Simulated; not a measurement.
# Simulated STM of Ag(110) with every second atom of each close-packed row removed, part 3 of 3

Wanted: filled- and empty-state images of Ag(110) with every second atom of each close-packed row removed.

Plane-wave DFT, PBEsol, built-in PAW (the session's first sound run).

So far, work function, upper face (eV): step 2 (relaxing the slab) 4.31; step 3 (images and spectra) 4.29.

**4. Varying the input**

Level of this step: plane-wave DFT, PBEsol, built-in PAW; Tersoff-Hamann images.

A run with a changed input: it repeats the earlier run that gave the images with kpoints.mp_grid.grid from [14, 10, 1] to [4, 3, 1]; its output block differs too.

File input.yaml:

```yaml
crystal:
  lattice:
    - [4.09, 0.0, 0.0]
    - [0.0, 5.7841334701, 0.0]
    - [0.0, 0.0, 22.7841334701]
  atoms:
    - { symbol: Ag, position: [0.0, 0.0, 0.3730666348] }
    - { symbol: Ag, position: [0.0, 0.5, 0.3730666348] }
    - { symbol: Ag, position: [0.5, 0.25, 0.4365333174] }
    - { symbol: Ag, position: [0.5, 0.75, 0.4365333174] }
    - { symbol: Ag, position: [0.0, 0.0, 0.4966484664] }
    - { symbol: Ag, position: [0.0, 0.5, 0.5015625602] }
    - { symbol: Ag, position: [0.5, 0.2504658272, 0.5609185213] }
    - { symbol: Ag, position: [0.5, 0.7495341728, 0.5609185213] }
    - { symbol: Ag, position: [0.0, 0.0, 0.6155430606] }
kpoints:
  mp_grid: { grid: [4, 3, 1] }
hamiltonian:
  xc: pbesol
scf:
  occupations: { method: fermi_dirac, width: 0.05 }
  convergence: { dr2_threshold: 1.0e-09 }
  n_extra_bands: 20
efield:
  axis: 3
  dipole_correction: true
  ramp_position: 0.97
  ramp_width: 0.06
output:
  band_densities: [{ e_range: [-1.0, 0] }, { e_range: [0, 1.0] }]
  write_potential: true
  write_density: true
  volumetric_format: npy
```

On the command line:

```bash
$ dft run input.yaml --threads 4 --pin off --max-ram 6144MiB --backend cpu --events-out ev --progress --plain --runs-dir out
```

Numbers of over 12 decimals in the logs are rounded to 6 here.

Log:

```text
[...]
Crystal: 9 atoms, lattice volume = 539.007 Å³
Basis set: ecut = 420 eV, 10507 PW (Γ)
Bands: 106, of which v1, the nominal top of the filled ones, is band 86 counted from 1 (85 counted from 0)
Symmetry: 4 space group operations
[...]
k-points: 6 of 12
[...]
SCF iter   1: F=—  HF=-67696.320166 eV  |F-HF|=—  |Δ(HF+E_count)|=         —  Δρ=4.47e-3  dr2=1.07e-1  ethr=1.77e-3  p=0.012 e·Å  D=4.05e-3 V/Å  ΔV_dip=-0.09 eV  dr2_dipole=7.27e-4  V_vac-E_F(+/−)=4.17/4.27 eV  ⟨swp⟩=6.8  Hψ=2617  notcnv=0  defer=29
[...]
SCF iter  10: F=-67696.299884 eV  HF=-67696.299884 eV  |F-HF|=3.64e-10  |Δ(HF+E_count)|=   3.07e-9  Δρ=2.22e-7  dr2=4.86e-10  ethr=1.00e-12  p=0.011 e·Å  D=3.55e-3 V/Å  ΔV_dip=-0.08 eV  dr2_dipole=4.90e-11  V_vac-E_F(+/−)=4.21/4.29 eV  ⟨swp⟩=25.5  Hψ=2981  notcnv=0
the search or the solves at the SCF's close seem to have found levels that the self-consistency loop had missed (the run counts 1). By its estimate they hold under 1e-12 electrons; where the run keeps them, the occupations were computed again with them
SCF 1 converged in 10 iterations: F = -67696.299884 eV  dr2 = 4.86e-10
[...]
SCF converged after 10 iterations
Free energy (F): -67696.299884 eV
[...]
Internal energy: -67696.265675 eV  (E = F + TS)
E sigma→0 (E₀):  -67696.282780 eV
Entropy (-TS):   -0.034208 eV (-3.801 meV/atom)
Fermi energy:    1.853362 eV
Dipole field:    D = 0.003560 V/Å  (p = 0.010604 e·Å, saw-weighted, corrected)
Work function:   Φ+ = 4.2105 eV   Φ− = 4.2916 eV
[...]
--- Band table (eV; the first three rows and the last of 6) ---
  k-point 0: bands = [... 82 lower, -0.6973, 0.7252, 1.7360, 1.7456, 2.8451, 3.1813, 3.3112, 4.5928, ... 16 higher]
  k-point 1: bands = [... 82 lower, -0.8896, -0.7410, 0.1722, 1.3297, 2.7526, 3.7574, 5.1943, 5.5967, ... 16 higher]
  k-point 2: bands = [... 82 lower, -0.8492, 1.0739, 1.8543, 2.0716, 2.1169, 3.4958, 3.9321, 3.9883, ... 16 higher]
  k-point 5: bands = [... 82 lower, -0.1686, 1.0075, 1.0809, 1.3261, 1.7444, 3.0445, 3.1147, 3.7424, ... 16 higher]
--- Band densities, each state counted as filled ---
  window                                       electrons  max residual (eV)  cut levels
  e_range: [-1, 0]                              3.500000             2.0e-6           0
  e_range: [0, 1]                               2.833333             7.8e-5           0
```

It took 8.8 s on 4 threads of Intel Xeon Platinum 8375C at 2.90GHz (Ice Lake), shared host; peak memory 1.4 GiB.

```tsv
quantity	this run	earlier run	difference
work function, upper face (eV)	4.211	4.289	-0.079
work function, lower face (eV)	4.292	4.352	-0.060
dipole along the normal (e·Å)	0.01060	0.008202	0.0024
decay constant at -1 V (Å⁻¹)	1.169	1.151	0.018
corrugation at -1 V, setpoint from 3.5 Å (Å)	0.7526	0.7618	-0.0092
decay constant at +1 V (Å⁻¹)	1.074	1.130	-0.056
corrugation at +1 V, setpoint from 3.5 Å (Å)	0.8496	0.6776	0.17
```

What moves beyond 0.01 in its unit (for the dipole 0.5 % and 5e-5 e·Å, for corrugations under 0.1 Å a tenth of their size): dipole along the normal (+0.0024 e·Å), corrugation at +1 V, setpoint from 3.5 Å (+0.172 Å), work function, upper face (-0.0787 eV), work function, lower face (-0.0603 eV) and decay constant at +1 V (-0.0562 Å⁻¹), among others.

The change shows in the results, which are not taken further.

**5. The same run with other settings**

An input spoilt on purpose, to show how the run answers: it repeats the earlier run that gave the images with efield.ramp_position from 0.97 to 0.472, and scf.max_iter set to 50; its output block differs too.

Changes to input.yaml since step 4:

```diff
@@ -16,3 +16,3 @@
 kpoints:
-  mp_grid: { grid: [4, 3, 1] }
+  mp_grid: { grid: [14, 10, 1] }
 hamiltonian:
@@ -23,2 +23,3 @@
   n_extra_bands: 20
+  max_iter: 50
 efield:
@@ -26,3 +27,3 @@
   dipole_correction: true
-  ramp_position: 0.97
+  ramp_position: 0.472
   ramp_width: 0.06
```

Log:

```text
scf.n_extra_bands = 20 over 86 filled bands (N_el = 171.0): the run solves 106 bands
Engine: dft, x86_64-unknown-linux-gnu
Pseudopotentials: kind: paw
Pseudopotential: Ag, paw, valence charge 19, recommended cutoff 420 eV (normal), Ag.paw
Functional definition: PBEsol
  exchange = pbesol_x
  correlation = pbesol_c
Crystal: 9 atoms, lattice volume = 539.007 Å³
Basis set: ecut = 420 eV, 10507 PW (Γ)
Bands: 106, of which v1, the nominal top of the filled ones, is band 86 counted from 1 (85 counted from 0)
Symmetry: 4 space group operations
Space group: Pmm2 (ITA 25), of the structure as read, at distance tolerance 8.1e-5 Å
k-points: 48 of 140
Non-local potential: Ag, projectors of the file, l = 0: 3, l = 1: 2, l = 2: 2, l = 3: 1
PAW form: soft (Blöchl's): semilocal exchange-correlation on the pseudo side does not see the compensation charge
PAW frozen core: Ag, regenerated for the run's functional, and the local potential with it (the file was generated under x = pbe(κ = 0.804, μ = 0.219515), c = pbe(β = 0.066725))
PAW one-centre angular grid: Ag, 590 points (default); XC on 64 Gauss nodes
Initial density: superposition of atomic densities (neutral atoms: chi_scale 0, normalization atom), corrected by the library's trained network
Initial wavefunctions: pseudopotential atomic-orbital guess
Functional: x = pbesol(κ = 0.804, μ = 0.123457), c = pbesol(β = 0.046)
Error: efield: ion 4 (Ag) at fractional coordinate 0.4966 along the field axis lies inside the sawtooth ramp with 2 of the planes that the density is read on at each end, [0.4595, 0.5445] — the ramp must sit in vacuum (an ion there feels the fictitious reversed slope); set or move the ramp (efield.ramp_position / ramp_width) or move the geometry
```

Run time: 0.54 s. Hardware: 4 threads; peak memory 1.2 GiB.

The program refused the input before any cycle.

The program's message: “Error: efield: ion 4 (Ag) at fractional coordinate 0.4966 along the field axis lies inside the sawtooth ramp with 2 of the planes that the density is read on at each end, [0.4595, 0.5445] — the ramp m …”

The fault put into the input: the ramp among the atoms.

**6. Results**

```
work function                                                         : 4.29 eV
filled states, sample bias -0.3 V, setpoint the mean density at 3.5 Å : corrugation 0.82 Å, highest over Ag
filled states, sample bias -1 V, setpoint the mean density at 3.5 Å   : corrugation 0.76 Å, highest over Ag
filled states, sample bias -2 V, setpoint the mean density at 3.5 Å   : corrugation 0.77 Å, highest over Ag
empty states, sample bias +0.3 V, setpoint the mean density at 3.5 Å  : corrugation 0.78 Å, highest over Ag
empty states, sample bias +1 V, setpoint the mean density at 3.5 Å    : corrugation 0.68 Å, highest over Ag
empty states, sample bias +2 V, setpoint the mean density at 3.5 Å    : corrugation 0.77 Å, highest over Ag
```

**Reading.** The bright spots lie over Ag in the filled states and over Ag in the empty states, with corrugations from 0.68 to 0.82 Å. Between 3 and 5 Å the density falls as exp(−2κz) with κ from 0.88 to 1.16 Å⁻¹, so the current drops by a factor of 5.8 to 10 per ångström. The Tersoff-Hamann model takes an s-wave tip and leaves out forces between tip and sample. The in-plane cell was held at the value typed in, not relaxed. Spin-orbit coupling is left out, which matters for the bands of elements this heavy.

[Logs are printed without paths, hosts, clocks, repeated set-up lines and the standing remarks that a program may print on its own settings, such as how far it seeks lower states.]

[Hosts, paths, dates, database ids (printed as entryN), source tags and the programs' standing remarks are cut or masked in the printed files.]
